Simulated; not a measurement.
# Dielectric response of Na2S (110) films, part 5 of 5

How well do thin antifluorite Na2S (110) films screen a perpendicular field?

Plane-wave DFT, PBE, built-in PAW (set soft_1); PAW set soft_1 (the session's first sound run).

So far. Step 23 (Band edges against the vacuum, levels PBE): The program warns that the averaged potential varies by 0.08 eV in the slab's middle, which these edges carry as an error. Step 24 (The bulk with HSE06): The gap is 3.48 eV.

**25. Band edges against the vacuum, levels HSE06**

This step: plane-wave DFT, PBE, built-in PAW (set soft_1); band edges against the vacuum, bulk levels by HSE06; PAW set soft_1.

System of this step: Na2S (110), 9 units. The cell holds 27 atoms: 9 S and 18 Na. Cell: a = 4.624 Å, b = 6.540 Å, c = 36.498 Å, α = 90.0°, β = 90.0°, γ = 90.0°. It derives from Na2S (antifluorite Na2S). Vacuum lies along c.

The same line-up with the hybrid's levels.

File align.yaml:

```yaml
surface:
  bulk: { run: bulk.run, levels_from: { run: bulk-hse.run } }
  slab: { run: rel9.run, axis: 3 }
  face: plus
  period: 2.31224
```

Command:

```sh
> dft align-bands align.yaml -- --threads 4 --pin off
```

Numbers of over 12 decimals in the logs are rounded to 6 here.

What it wrote:

```text
plus face
ionisation energy 5.493 eV
electron affinity 2.015 eV
  bulk: levels by hse06 on the potential of pbe; from 17.09 to 19.41 Å its average varies by 0.0772 eV and climbs by +0.0000; the bulk's density to 0.71 % (its layers are strained against the bulk's: take a thicker slab or side, or run the bulk at their strain); the bulk's run parts from the cell's at basis.xc_grid, basis.xc_grid of the levels' run
  vacuum: slopes by 0.0000 eV/Å; line-up 5.4312 eV
  of the bulk's run: of the levels' run: its band edges are its mesh's, and a band can turn off it. A run with kpoints.band_path: { path: [VBM, CBM], npoints: 1 } finds the zone's; its band edges are of a coarser mesh than the slab's or the interface's, whose density can shift them: a run under levels_from is taken as it is
[...]
```

Wall time 0.08 s (4 threads of Arm Neoverse V1, shared host).

This step gave:

- ionisation energy: 5.493 eV
- electron affinity: 2.015 eV

Check by hand: ionisation energy less affinity, 5.49 − (2.02) = 3.48 eV, is the bulk gap at this level.

The program warns that the averaged potential varies by 0.08 eV in the slab's middle, which these edges carry as an error.

**26. Varying the input**

This step: plane-wave DFT, PBE, built-in PAW.

System of this step: Na2S (110), 4 units. The cell holds 12 atoms: 4 S and 8 Na. Its edges and angles: a = 4.624 Å, b = 6.540 Å, c = 24.937 Å, α = 90.0°, β = 90.0°, γ = 90.0°. It derives from Na2S (antifluorite Na2S). Vacuum lies along c.

An input spoilt on purpose, to show how the run answers: it repeats the earlier run at 0.1 V/Å, 4 units with efield.axis from 3 to 0, and scf.max_iter set to 75.

File input.yaml:

```yaml
crystal:
  lattice:
    - [4.62447835, 0.0, 0.0]
    - [0.0, 6.54, 0.0]
    - [0.0, 0.0, 24.9367175234]
  atoms:
    - { symbol: S, position: [0.5, 0.5, 0.3642352192] }
    - { symbol: Na, position: [0.0, 0.7287939739, 0.3628678188] }
    - { symbol: Na, position: [0.0, 0.2712060261, 0.3628678188] }
    - { symbol: S, position: [0.0, 0.0, 0.4501685774] }
    - { symbol: Na, position: [0.5, 0.2506587121, 0.4541390104] }
    - { symbol: Na, position: [0.5, 0.7493412879, 0.4541390104] }
    - { symbol: S, position: [0.5, 0.5, 0.5498314225] }
    - { symbol: Na, position: [0.0, 0.7506587116, 0.5458609897] }
    - { symbol: Na, position: [0.0, 0.2493412884, 0.5458609897] }
    - { symbol: S, position: [0.0, 0.0, 0.6357647804] }
    - { symbol: Na, position: [0.5, 0.2287939742, 0.6371321813] }
    - { symbol: Na, position: [0.5, 0.7712060258, 0.6371321813] }
kpoints:
  mp_grid: { grid: [6, 4, 1] }
hamiltonian:
  xc: pbe
  pseudopotentials: { kind: paw, paw: { folder: soft_1 } }
scf:
  occupations: { method: fixed }
  convergence: { dr2_threshold: 1.0e-10 }
  max_iter: 75
efield:
  axis: 0
  dipole_correction: true
  ramp_position: 0.97
  ramp_width: 0.06
  amplitude: 0.1
output:
  write_potential: true
  write_density: true
  volumetric_format: npy
```

Command:

```sh
> dft run input.yaml --threads 4 --pin off --max-ram 8192MiB --backend cpu --events-out ev --progress --plain --runs-dir out
```

What it wrote:

```text
Error: invalid value for `efield.axis`: must be in [1, 3]; got 0
```

Run time: 0.03 s. Hardware: 4 threads; peak memory 0.031 GiB.

The input was rejected at the start.

The program's message: “Error: invalid value for `efield.axis`: must be in [1, 3]; got 0”

The fault put into the input: an axis of 0, outside the range 1 to 3.

**27. A changed input**

This step: plane-wave DFT, PBE, built-in PAW (set soft_1).

Another changed input: it repeats the earlier run at 0.1 V/Å, 4 units with scf.n_extra_bands to 32, scf.mixing.algorithm to msr1 and scf.mixing.beta to 0.7.

Edit input.yaml of step 26 so:

```diff
@@ -26,5 +26,6 @@
   convergence: { dr2_threshold: 1.0e-10 }
-  max_iter: 75
+  n_extra_bands: 32
+  mixing: { algorithm: msr1, beta: 0.7 }
 efield:
-  axis: 0
+  axis: 3
   dipole_correction: true
```

What it wrote:

```text
[...]
Crystal: 12 atoms, lattice volume = 754.188 Å³
Basis set: ecut = 420 eV, 14745 PW (Γ)
Bands: 80, of which v1, the nominal top of the filled ones, is band 48 counted from 1 (47 counted from 0)
Symmetry: 4 space group operations
k-points: 12 of 24
[...]
SCF iter   1: F=—  HF=-15516.266630 eV  |F-HF|=—  |Δ(HF+E_count)|=         —  Δρ=2.53e-2  dr2=1.52e1  ethr=3.10e-3  p=0.161 e·Å  D=3.87e-2 V/Å  ΔV_dip=-0.96 eV  dr2_dipole=2.41e-3  V_vac-E_F(+/−)=9.60/8.29 eV  ⟨swp⟩=5.5  Hψ=3248  notcnv=0  defer=350
[...]
SCF iter  13: F=-15511.131727 eV  HF=-15511.131727 eV  |F-HF|=8.19e-11  |Δ(HF+E_count)|=  3.93e-10  Δρ=8.85e-8  dr2=7.26e-11  ethr=1.00e-12  p=0.124 e·Å  D=2.98e-2 V/Å  ΔV_dip=-0.74 eV  dr2_dipole=4.44e-12  V_vac-E_F(+/−)=5.21/3.68 eV  ⟨swp⟩=20.8  Hψ=6966  notcnv=0
SCF 1 converged in 13 iterations: F = -15511.131727 eV  dr2 = 7.26e-11
[...]
SCF converged after 13 iterations
Free energy (F): -15511.131727 eV
[...]
Internal energy: -15511.131727 eV  (E = F + TS)
E sigma→0 (E₀):  -15511.131727 eV
Fermi energy:    -1.959653 eV
Dipole field:    D = 0.029819 V/Å  (p = 0.124281 e·Å, saw-weighted, corrected)
Work function:   not extracted (applied field tilts the vacuum); planar V_es + V_field profile in the machine report
[...]
--- Band table (eV; the first three rows and the last of 12) ---
  k-point 0: bands = [... 44 lower, -2.2034, -2.1987, -2.1132, -2.0361, 0.2008, 0.8300, 1.8370, 1.9740, ... 28 higher]
  k-point 1: bands = [... 44 lower, -2.2360, -2.1456, -2.0798, -2.0619, 0.6797, 1.1013, 1.9762, 2.0707, ... 28 higher]
  k-point 2: bands = [... 44 lower, -2.2477, -2.1843, -2.0898, -2.0457, 1.3291, 1.5964, 1.8568, 2.0778, ... 28 higher]
  k-point 11: bands = [... 44 lower, -2.2708, -2.1790, -2.1232, -2.0086, 1.9151, 2.1494, 2.7462, 2.7977, ... 28 higher]
```

Elapsed: 25 s, on 4 threads; peak memory 1.7 GiB.

Numbers from this step:

| Quantity | Value |
| --- | --- |
| gap on the k-mesh | 2.160 eV |
| dipole along the normal | 0.1243 e·Å |

| quantity | this run | earlier run | difference |
| --- | --- | --- | --- |
| dipole along the normal (e·Å) | 0.1243 | 0.1243 | -4.6e-6 |
| gap on the k-mesh (eV) | 2.160 | 2.160 | 1.5e-6 |

Nothing in the table moves by 0.01 in its unit (for the dipole 0.5 % and 5e-5 e·Å).

**28. Outcome**

* electronic ε from the thickness series: 3.49
* static ε from the thickness series: 7.41
* local electronic ε, middle of 9 units: 3.48
* ionisation energy, levels by PBE: 4.77 eV
* electron affinity, levels by PBE: 2.28 eV
* ionisation energy, levels by HSE06: 5.49 eV
* electron affinity, levels by HSE06: 2.02 eV

The films give an electronic ε of 3.49 and a static ε of 7.41. The slope of the series and the field inside the thickest film give 3.49 and 3.48, in agreement. Ions raise ε from 3.49 to 7.41. The static value rests on two thicknesses alone. HSE06 levels deepen the valence edge by 0.72 eV on the same PBE surface dipole. The alignment warns that the averaged potential still varies by 0.08 eV in the slab's middle, which the band edges carry as an error. The in-plane lattice constants are held at typed bulk values. Semilocal functionals tend to overestimate the electronic ε a little.

[Logs are printed without paths, hosts, clocks, repeated set-up lines and the standing remarks that a program may print on its own settings, such as how far it seeks lower states.]

[Hosts, paths, dates, database ids (printed as entryN), source tags and the programs' standing remarks are cut or masked in the printed files.]

[Maps of the electrostatic potential energy from the program leave out the sawtooth potential of an applied field or a dipole correction, so their vacuum need not be flat; planar profiles and work functions include it.]
